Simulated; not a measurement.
# Blue phosphorene bilayer (AA) in a perpendicular field

What dipole does a perpendicular field induce in the blue phosphorene bilayer (AA), and does the gap follow? A positive field points along +c.

Calculated with an electronic-structure code; plane-wave DFT, LDA, built-in PAW.

Most raw output is cut from this account.

### Step 1. The structure

The cell holds 4 atoms: 4 P. Cell: a = 3.280 Å, b = 3.280 Å, c = 42.380 Å, α = 90.0°, β = 90.0°, γ = 120.0°. Regions: layer 1: blue phosphorene, 2 atoms (2 P); layer 2: blue phosphorene, 2 atoms (2 P). Vacuum lies along c.

Structure file:

```cif
data_structure
_symmetry_space_group_name_H-M 'P 1'
_symmetry_Int_Tables_number 1
_cell_length_a 3.2800
_cell_length_b 3.2800
_cell_length_c 42.3800
_cell_angle_alpha 90.000
_cell_angle_beta 90.000
_cell_angle_gamma 120.000
_cell_volume 394.86
loop_
_atom_site_label
_atom_site_type_symbol
_atom_site_fract_x
_atom_site_fract_y
_atom_site_fract_z
_atom_site_occupancy
P1 P 0.66667 0.33333 0.43299 1
P2 P 0.33333 0.66667 0.46225 1
P3 P 0.66667 0.33333 0.53775 1
P4 P 0.33333 0.66667 0.56701 1
```

### Step 2. Relaxing the slab

The starting cell is a guess, so the in-plane lattice and the atoms are relaxed first, with the slab cut off from its images along the normal.

input.yaml reads:

```yaml
crystal:
  lattice:
    - [3.28, 0.0, 0.0]
    - [-1.64, 2.8405633244, 0.0]
    - [0.0, 0.0, 42.3799999985]
  atoms:
    - { symbol: P, position: [0.6666666667, 0.3333333333, 0.4329872582] }
    - { symbol: P, position: [0.3333333333, 0.6666666667, 0.4622463426] }
    - { symbol: P, position: [0.6666666667, 0.3333333333, 0.5377536574] }
    - { symbol: P, position: [0.3333333333, 0.6666666667, 0.5670127418] }
  periodic: [true, true, false]
kpoints:
  mp_grid: { grid: [12, 12, 1] }
hamiltonian:
  xc: lda
scf:
  occupations: { method: fermi_dirac, width: 0.05 }
  convergence: { dr2_threshold: 1.0e-09 }
relax:
  f_tol: 0.004
  max_steps: 90
  cell: {}
output:
  write_potential: true
  write_density: true
  volumetric_format: npy
```

Launch:

```bash
dft run input.yaml --threads 2 --pin off --max-ram 3072MiB --backend cpu --events-out ev --progress --plain --runs-dir out
```

Wall time 49 s (2 threads of Arm Neoverse N1, shared host); peak memory 0.49 GiB.

Step by step:

| step | energy less that of the first step (eV) | largest force component (eV/Å) | volume (Å³) |
| --- | --- | --- | --- |
| 1 | 0.0000 | 0.2039 | 394.86 |
| 2 | -0.0145 | 0.4666 | 382.02 |
| 3 | -0.0354 | 0.1793 | 379.26 |
| 4 | -0.0372 | 0.1161 | 382.19 |
| 5 | -0.0385 | 0.0095 | 380.80 |
| 6 | -0.0385 | 0.0004 | 380.76 |
| 7* | -0.0378 | 0.0006 | 380.76 |

Relaxation steps marked * repeat the geometry before them on a plane-wave basis chosen anew for their cell, so energy and pressure can jump there.

The run keeps the 12 symmetry operations that it works with, so distortions that break them were not tested.

| cell as run | before | after | change |
| --- | --- | --- | --- |
| a (Å) | 3.280 | 3.221 | -1.8 % |
| b (Å) | 3.280 | 3.221 | -1.8 % |

The atoms that moved most (Å, along periodic axes as changes of fractional coordinates times the final cell, across vacuum about the mean position):

| atom | dx | dy | dz | length |
| --- | --- | --- | --- | --- |
| P3 | 0.000 | 0.000 | -0.036 | 0.036 |
| P2 | 0.000 | 0.000 | 0.036 | 0.036 |
| P1 | 0.000 | 0.000 | 0.035 | 0.035 |
| P4 | 0.000 | 0.000 | -0.035 | 0.035 |

The lattice constant a goes from 3.280 to 3.221 Å.

### Step 3. Single point, field 0, start network

A sawtooth potential applies the field, turning back in the middle of the vacuum. With the dipole correction the typed value is the field outside the slab. The induced dipole is small, so the SCF threshold is tight.

The cell differs from the one that the last finished run ended in (c 42.380 → 23.609 Å).

input.yaml reads:

```yaml
crystal:
  lattice:
    - [3.2209337385, 0.0, 0.0]
    - [-1.6104668692, 2.7894104414, 0.0]
    - [0.0, 0.0, 23.6093125]
  atoms:
    - { symbol: P, position: [0.6666666667, 0.3333333333, 0.3812055095] }
    - { symbol: P, position: [0.3333333333, 0.6666666667, 0.4337706634] }
    - { symbol: P, position: [0.6666666667, 0.3333333333, 0.5662293366] }
    - { symbol: P, position: [0.3333333333, 0.6666666667, 0.6187944905] }
kpoints:
  mp_grid: { grid: [18, 18, 1] }
  band_path:
    path: [[0, 0, 0], [0.5, 0, 0], [0.33333333, 0.33333333, 0], [0, 0, 0]]
    npoints: 16
hamiltonian:
  xc: lda
scf:
  occupations: { method: fermi_dirac, width: 0.05 }
  convergence: { dr2_threshold: 1.0e-10 }
efield:
  axis: 3
  dipole_correction: true
  ramp_position: 0.97
  ramp_width: 0.06
  amplitude: 0
output:
  dos: { projected: true, e_range: [-6, 5] }
  bader: true
  write_potential: true
  write_density: true
  volumetric_format: npy
  elf: true
```

The job ended after 48 s (2 threads; peak memory 0.4 GiB).

Numbers from this step:

```yaml
dipole_along_the_normal: -5.49e-6 e·Å
gap_along_the_path: 0.7958 eV
smallest_direct_gap_along_the_path: 1.612 eV
ionisation_energy_upper_face: 5.709 eV
electron_affinity_upper_face: 4.913 eV
gap_the_smaller_of_path_and_mesh: 0.7945 eV
```

Running mean over a fixed 2.5 Å (it still follows the layers) of the planar mean; the ramp of the sawtooth is left out. The electron's electrostatic potential energy less the Fermi level by z:

| z (Å) | electron's electrostatic potential energy less the Fermi level (eV) |
| --- | --- |
| 3.0 | 5.25 |
| 3.5 | 5.25 |
| 4.0 | 5.25 |
| 4.5 | 5.25 |
| 5.0 | 5.24 |
| 5.5 | 5.24 |
| 6.0 | 5.20 |
| 6.5 | 5.04 |
| 7.0 | 4.39 |
| 7.5 | 2.17 |
| 8.0 | -1.40 |
| 8.5 | -4.61 |
| 9.0 | -7.98 |
| 9.5 | -10.4 |
| 10.0 | -9.46 |
| 10.5 | -6.23 |
| 11.0 | -3.26 |
| 11.5 | -0.655 |
| 12.0 | -0.310 |
| 12.5 | -2.66 |
| 13.0 | -5.51 |
| 13.5 | -8.83 |
| 14.0 | -10.6 |
| 14.5 | -8.69 |
| 15.0 | -5.31 |
| 15.5 | -2.16 |
| 16.0 | 1.43 |
| 16.5 | 4.10 |
| 17.0 | 4.96 |
| 17.5 | 5.18 |
| 18.0 | 5.23 |
| 18.5 | 5.24 |
| 19.0 | 5.25 |
| 19.5 | 5.25 |
| 20.0 | 5.25 |
| 20.5 | 5.25 |

The density of states has structure finer than the step of the table below, so its rows give means over 0.25 eV, whole bins alone (the curve runs from -6 to 2.3 eV). Peaks (eV: height): -4.950: 3.83, -2.200: 5.21, -1.950: 4.74, -1.620: 6.01, -0.490: 4.50, 1.910: 3.95, 1.990: 3.94.

Density of states against energy, zero at the Fermi level of the run, which the smearing sets inside the gap; means over each step:

| energy (eV) | density of states (states/eV a cell) |
| --- | --- |
| -5.75 | 1.66 |
| -5.50 | 2.47 |
| -5.25 | 1.67 |
| -5.00 | 3.32 |
| -4.75 | 2.06 |
| -4.50 | 1.84 |
| -4.25 | 2.34 |
| -4.00 | 2.08 |
| -3.75 | 2.18 |
| -3.50 | 2.93 |
| -3.25 | 1.84 |
| -3.00 | 1.48 |
| -2.75 | 2.25 |
| -2.50 | 1.89 |
| -2.25 | 2.98 |
| -2.00 | 3.03 |
| -1.75 | 3.54 |
| -1.50 | 2.67 |
| -1.25 | 0.857 |
| -1.00 | 0.554 |
| -0.75 | 0.680 |
| -0.50 | 1.62 |
| -0.25 | 0 |
| 0.00 | 0 |
| 0.25 | 0.00811 |
| 0.50 | 0.525 |
| 0.75 | 1.08 |
| 1.00 | 1.39 |
| 1.25 | 1.96 |
| 1.50 | 2.67 |
| 1.75 | 2.68 |
| 2.00 | 3.11 |

Projected DOS per atom over height of the atomic layer and energy from the Fermi level. Layers: P P P P from below.

Values in states/eV, 22 rows by 4 columns, each cell a mean:
```
0.60 0.58 0.58 0.60
0.63 0.61 0.61 0.63
0.48 0.48 0.48 0.48
0.29 0.28 0.28 0.29
0.17 0.16 0.16 0.17
0.00 0.00 0.00 0.00
0.00 0.00 0.00 0.00
0.34 0.39 0.39 0.34
0.13 0.16 0.16 0.13
0.22 0.23 0.23 0.22
0.97 0.81 0.81 0.97
0.85 0.73 0.73 0.85
0.51 0.51 0.51 0.51
0.45 0.52 0.52 0.45
0.44 0.41 0.41 0.44
0.68 0.63 0.63 0.68
0.51 0.50 0.50 0.51
0.55 0.55 0.55 0.55
0.48 0.48 0.48 0.48
0.68 0.66 0.66 0.68
0.48 0.59 0.59 0.48
0.29 0.34 0.34 0.29
```
Columns: height of the atomic layer (Å) from 9 to 14.6 (not evenly spaced); rows upwards: energy from the Fermi level (eV) from -5.96 to 2.23.

The electronic bands at the labelled points (eV, zero at the Fermi level of the run, which the smearing sets inside the gap):

| point | band 7 | band 8 | band 9 | band 10 | band 11 | band 12 | band 13 | band 14 |
| --- | --- | --- | --- | --- | --- | --- | --- | --- |
| Γ | -1.15 | -1.10 | -1.10 | -0.61 | 2.89 | 2.89 | 2.91 | 2.91 |
| halfway | -2.59 | -2.52 | -1.79 | -0.62 | 1.04 | 1.32 | 3.73 | 4.07 |
| M | -3.44 | -3.37 | -2.96 | -2.33 | 0.68 | 0.83 | 1.85 | 2.97 |
| halfway | -4.12 | -3.39 | -2.86 | -2.24 | 1.51 | 1.75 | 2.94 | 3.40 |
| K | -3.29 | -3.29 | -2.60 | -2.60 | 0.34 | 1.25 | 3.69 | 3.69 |
| halfway | -3.99 | -3.90 | -1.63 | -0.70 | 2.33 | 2.63 | 2.94 | 3.41 |
| Γ | -1.15 | -1.10 | -1.10 | -0.61 | 2.89 | 2.89 | 2.91 | 2.91 |

Valence density in the ca plane at fractional y = 0.333, with atoms of P within 0.2 Å of it. It is the smooth field of the valence electrons, not physical close to the nuclei.

Ten even steps from '0' (0.00 e/Å³) to '9' (0.72 e/Å³), each cell a mean:
```
00000000000025788643110124788753100000000000
00000000000149758742100148858842100000000000
00000000000259516741000159615742100000000000
00000000000148869742100148868842100000000000
00000000000024678653210124678753210000000000
00000000000001245554310001245554310000000000
00000000000001124555310001124555310000000000
00000000000012345554210011345554310000000000
```
Columns run along c (16.0 Å, from fractional 0.15 to 0.83 of the cell), rows up along a (3.2 Å). Atoms in or near the plane, at fractional coordinates: P at (0.38, 0.67), P at (0.57, 0.67).

ELF in the ca plane at fractional y = 0.333, with atoms of P within 0.2 Å of it. It is the smooth field of the valence electrons, not physical close to the nuclei.

Values, 5 rows by 16 columns, each cell a mean:
```
0.00 0.00 0.03 0.43 0.87 0.66 0.62 0.24 0.36 0.77 0.66 0.39 0.14 0.02 0.00 0.00
0.00 0.00 0.07 0.67 0.96 0.19 0.41 0.08 0.53 0.56 0.29 0.21 0.02 0.01 0.00 0.00
0.00 0.00 0.03 0.45 0.88 0.64 0.62 0.24 0.37 0.76 0.65 0.39 0.15 0.02 0.00 0.00
0.00 0.00 0.00 0.06 0.28 0.45 0.63 0.63 0.14 0.37 0.58 0.67 0.55 0.11 0.01 0.00
0.00 0.00 0.00 0.05 0.25 0.43 0.63 0.64 0.13 0.34 0.57 0.68 0.56 0.11 0.01 0.00
```
Columns run along c (16.0 Å, from fractional 0.15 to 0.83 of the cell), rows up along a (3.2 Å). Atoms in or near the plane, at fractional coordinates: P at (0.38, 0.67), P at (0.57, 0.67).

Electrostatic potential energy in the ca plane at fractional y = 0.333, with atoms of P within 0.2 Å of it. With pseudopotentials it is smooth inside the atoms' cores, unlike the true potential.

Ten even steps from '0' (-57 eV) to '9' (4 eV), each cell a mean:
```
99999999999998656889999998656889999999999999
99999999999985001689999985101689999999999999
99999999999983000589999984000489999999999999
99999999999985102689999986102689999999999999
99999999999998657888999998656888999999999999
99999999999999988888899999988888899999999999
99999999999999998877899999998877899999999999
99999999999999888888999999888888899999999999
```
Columns run along c (16.0 Å, from fractional 0.15 to 0.83 of the cell; values clipped at the 3rd and 97th percentile), rows up along a (3.2 Å). Atoms in or near the plane, at fractional coordinates: P at (0.38, 0.67), P at (0.57, 0.67).

The gap is 0.79 eV, with the valence edge 5.71 eV and the conduction edge 4.91 eV under the upper vacuum level.

### Step 4. Single point, field 0.1 V/Å

input.yaml: that of step 3 with these lines changed.

```diff
@@ -23,8 +23,6 @@
   dipole_correction: true
-  ramp_position: 0.97
-  ramp_width: 0.06
-  amplitude: 0
+  ramp_position: 0.9479
+  ramp_width: 0.1042
+  amplitude: 0.1
 output:
-  dos: { projected: true, e_range: [-6, 5] }
-  bader: true
   write_potential: true
@@ -32,2 +30 @@
   volumetric_format: npy
-  elf: true
```

Run time: 19 s. Hardware: 2 threads; peak memory 0.39 GiB.

The dipole is 0.0379 e·Å, and the gap 0.793 eV.

### Step 5. Single point, field -0.1 V/Å

input.yaml: that of step 4 with these lines changed.

```diff
@@ -25,3 +25,3 @@
   ramp_width: 0.1042
-  amplitude: 0.1
+  amplitude: -0.1
 output:
```

It took 19 s on 2 threads; peak memory 0.39 GiB.

The dipole is -0.0379 e·Å, and the gap 0.793 eV.

### Step 6. Single point, field 0.5 V/Å

input.yaml: that of step 5 with these lines changed.

```diff
@@ -23,5 +23,5 @@
   dipole_correction: true
-  ramp_position: 0.9479
-  ramp_width: 0.1042
-  amplitude: -0.1
+  ramp_position: 0.8787
+  ramp_width: 0.2426
+  amplitude: 0.5
 output:
```

It took 20 s on 2 threads; peak memory 0.4 GiB; 39 s of CPU time.

The dipole is 0.190 e·Å, and the gap 0.756 eV.

### Step 7. Atoms held, field -0.3 V/Å

input.yaml: that of step 6 with these lines changed.

```diff
@@ -23,6 +23,8 @@
   dipole_correction: true
-  ramp_position: 0.8787
-  ramp_width: 0.2426
-  amplitude: 0.5
+  ramp_position: 0.9449
+  ramp_width: 0.1103
+  amplitude: -0.3
 output:
+  dos: { projected: true, e_range: [-6, 5] }
+  bader: true
   write_potential: true
@@ -30 +32,2 @@
   volumetric_format: npy
+  elf: true
```

The job ended after 48 s (2 threads; peak memory 0.4 GiB).

The dipole is -0.114 e·Å, and the gap 0.780 eV.

### Step 8. Response, atoms held

This step: plane-wave DFT, LDA, built-in PAW; response to a field along the normal, atoms held.

The dipoles give the slope, and the difference of two potentials shows where the field is screened.

Numbers from this step:

| Property | Result |
| --- | --- |
| equivalent conductor thickness p/(ε₀AE) | 7.624 Å |
| distance between the outer atoms | 5.609 Å |

Table of dipole of the cell by applied field:

| applied field (V/Å) | dipole of the cell (e·Å) |
| --- | --- |
| -0.300 | -0.114 |
| -0.100 | -0.0379 |
| 0.000 | -5.5e-6 |
| 0.100 | 0.0379 |
| 0.500 | 0.190 |

Local field over the applied field, running mean. From the potentials at -0.1 and 0.1 V/Å; running mean over 2.5 Å. Local field over applied field against z:

| z (Å) | local field over applied field |
| --- | --- |
| 4.13 | 0.999 |
| 4.57 | 0.997 |
| 5.02 | 0.992 |
| 5.31 | 0.986 |
| 5.75 | 0.966 |
| 6.20 | 0.924 |
| 6.64 | 0.846 |
| 7.08 | 0.724 |
| 7.38 | 0.625 |
| 7.82 | 0.470 |
| 8.26 | 0.315 |
| 8.71 | 0.178 |
| 9.15 | 0.0880 |
| 9.59 | 0.0514 |
| 9.89 | 0.0534 |
| 10.33 | 0.0854 |
| 10.77 | 0.139 |
| 11.21 | 0.186 |
| 11.66 | 0.204 |
| 11.95 | 0.204 |
| 12.39 | 0.186 |
| 12.84 | 0.139 |
| 13.28 | 0.0854 |
| 13.72 | 0.0534 |
| 14.02 | 0.0514 |
| 14.46 | 0.0880 |
| 14.90 | 0.178 |
| 15.35 | 0.315 |
| 15.79 | 0.470 |
| 16.23 | 0.625 |
| 16.53 | 0.724 |
| 16.97 | 0.846 |
| 17.41 | 0.924 |
| 17.85 | 0.966 |
| 18.30 | 0.986 |
| 18.59 | 0.992 |
| 19.04 | 0.997 |
| 19.48 | 0.999 |

Electrons, planar mean, per unit field. Induced electron density against z:

z (Å), induced electron density (e/Å³ per V/Å) and a bar from the least value:
```
      4.5    0.00001 ###############
      5.0    0.00003 ###############
      5.5    0.00010 ###############
      6.0    0.00027 ################
      6.5    0.00067 ##################
      7.0    0.00153 ######################
      7.5    0.00278 ############################
      8.0    0.00329 ##############################
      8.5    0.00142 #####################
      9.0    0.00080 ##################
      9.5    0.00038 ################
     10.0   -0.00079 ###########
     10.5   -0.00050 ############
     11.0   -0.00148 ########
     11.5   -0.00105 ##########
     12.0    0.00070 ##################
     12.5    0.00160 ######################
     13.0    0.00060 #################
     13.5    0.00076 ##################
     14.0   -0.00004 ##############
     14.5   -0.00088 ##########
     15.0   -0.00102 ##########
     15.5   -0.00309 
     16.0   -0.00303 
     16.5   -0.00178 ######
     17.0   -0.00082 ###########
     17.5   -0.00033 #############
     18.0   -0.00012 ##############
     18.5   -0.00004 ##############
     19.0   -0.00001 ##############
```

The smaller of the gaps on the path and on the k-mesh, counted as 0 under 0.03 eV. Table of gap by applied field:

| applied field (V/Å) | gap (eV) |
| --- | --- |
| -0.300 | 0.780 |
| -0.100 | 0.793 |
| 0.000 | 0.794 |
| 0.100 | 0.793 |
| 0.500 | 0.756 |

By hand: between -0.1 and 0.1 V/Å the dipole changes by 0.07570 e·Å, a slope of 0.3785 e·Å²/V. A perfect conductor of thickness t has p = ε₀AEt, so t = 180.95 × 0.3785 / 8.985 = 7.62 Å (e/ε₀ = 180.95 V·Å, A in Å²).

The induced dipole is that of a conductor 7.62 Å thick.

### Step 9. The same run with other settings

This step: plane-wave DFT, LDA, built-in PAW.

An input spoilt on purpose, to show how the run answers: it repeats the earlier run at 0.1 V/Å with efield.ramp_position from 0.9479 to 0.475, and scf.max_iter set to 100.

input.yaml: that of step 7 with these lines changed.

```diff
@@ -20,2 +20,3 @@
   convergence: { dr2_threshold: 1.0e-10 }
+  max_iter: 100
 efield:
@@ -23,8 +24,6 @@
   dipole_correction: true
-  ramp_position: 0.9449
-  ramp_width: 0.1103
-  amplitude: -0.3
+  ramp_position: 0.475
+  ramp_width: 0.1042
+  amplitude: 0.1
 output:
-  dos: { projected: true, e_range: [-6, 5] }
-  bader: true
   write_potential: true
@@ -32,2 +31 @@
   volumetric_format: npy
-  elf: true
```

The job ended after 0.31 s (2 threads; peak memory 0.22 GiB).

The input was rejected at the start.

The program's message: “Error: efield: ion 2 (P) at fractional coordinate 0.5662 along the field axis lies inside the sawtooth ramp with 2 of the planes that the density is read on at each end, [0.4625, 0.5917] — the ramp mu …”

The fault put into the input: the ramp among the atoms.

### Step 10. Varying the input

An input spoilt on purpose, to show how the run answers: it repeats the earlier run at 0.1 V/Å with scf.max_iter to 2.

input.yaml: that of step 9 with these lines changed.

```diff
@@ -20,3 +20,3 @@
   convergence: { dr2_threshold: 1.0e-10 }
-  max_iter: 100
+  max_iter: 2
 efield:
@@ -24,3 +24,3 @@
   dipole_correction: true
-  ramp_position: 0.475
+  ramp_position: 0.9479
   ramp_width: 0.1042
```

It took 6.7 s on 2 threads; peak memory 0.33 GiB.

The run stopped without converging, so none of its numbers is a property of the system.

The program's message: “Error: did not converge after 2 iterations: dr2 = 1.67e-1 (threshold 1.00e-10), under the density mixer `msr1`, which `scf.mixing.algorithm: auto` chose by the deck's other keys (type `scf.mixing.algo …”

The fault put into the input: too few SCF iterations.

### Step 11. Outcome

```json
{"gap without field": "0.794 eV", "ionisation energy, upper face": "5.71 eV", "electron affinity, upper face": "4.91 eV", "equivalent conductor thickness, atoms held": "7.62 Å"}
```

What this shows: The induced dipole equals that of a perfect conductor 7.62 Å thick, while the outer atoms lie 5.61 Å apart; an out-of-plane ε follows only once a thickness t is chosen, by 1 − 1/ε = 7.62 Å / t. The gap goes from 0.79 eV to 0.76 eV at 0.5 V/Å. Semilocal functionals give gaps that are too small, and excitons are not included.

[Logs are printed without paths, hosts, clocks, repeated set-up lines and the standing remarks that a program may print on its own settings, such as how far it seeks lower states.]

[Hosts, paths, dates, database ids (printed as entryN), source tags and the programs' standing remarks are cut or masked in the printed files.]

[Maps of the electrostatic potential energy from the program leave out the sawtooth potential of an applied field or a dipole correction, so their vacuum need not be flat; planar profiles and work functions include it.]

[The density of states shown here was stored with 400 of the rows of the run's finer table, so its peaks can read low, often by over a quarter, or be missed, and its means over a window can be off by a tenth or more.]
